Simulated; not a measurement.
### How much does Ru in Ag(111), 2x2 scatter?

The cell holds 44 atoms: 43 Ag and 1 Ru. Cell: a = 5.779 Å, b = 5.779 Å, c = 26.004 Å, α = 86.8°, β = 93.2°, γ = 120.0°. It derives from Ag. Regions: lead, 24 atoms (24 Ag); scattering region, 20 atoms (19 Ag and 1 Ru). The structure is stacked along c, and the current runs across the ab planes.

- method: plane-wave DFT, PBE, PAW files; ballistic transport by layer matching (Landauer), zero bias; PAW set soft_1 (and 1 further level or step)
- program: unnamed code
- settings of one run: cutoff 420 eV, 4×4×1 k-mesh, Fermi-Dirac occupations, smearing width 0.1 eV, face Ag(111), defect Ru, site substitutional, lateral cell 2x2, PAW set soft 1
- cost: 1 run, 6.8 min in all on 4 threads of Intel Xeon Platinum 8259CL at 2.50GHz (Skylake/Cascade Lake), shared host (the runs of this entry)
- notes: This run has no spin polarisation although its electron count is odd.
- share of channels that pass, rigid: 0.686
- area resistance, rigid: 0.533 fΩ m²
- resistivity per at.% from the area resistance, times 3/4, rigid: 6.78 µΩ cm

The plane of defects adds 0.53 fΩ m². Scaled to one atomic per cent that is 9.0 µΩ cm as it stands and 6.8 with the factor 3/4 for isotropic scattering on a spherical Fermi surface; with the reflection in place of the resistance taken as linear in the density it would be 4.6. These are rough estimates of the dilute value, not bounds. One Ru in each 2x2 cell reflects 31 % of the lead's channels.

[Hosts, paths, dates, database ids (printed as entryN), source tags and the programs' standing remarks are cut or masked in the printed files.]
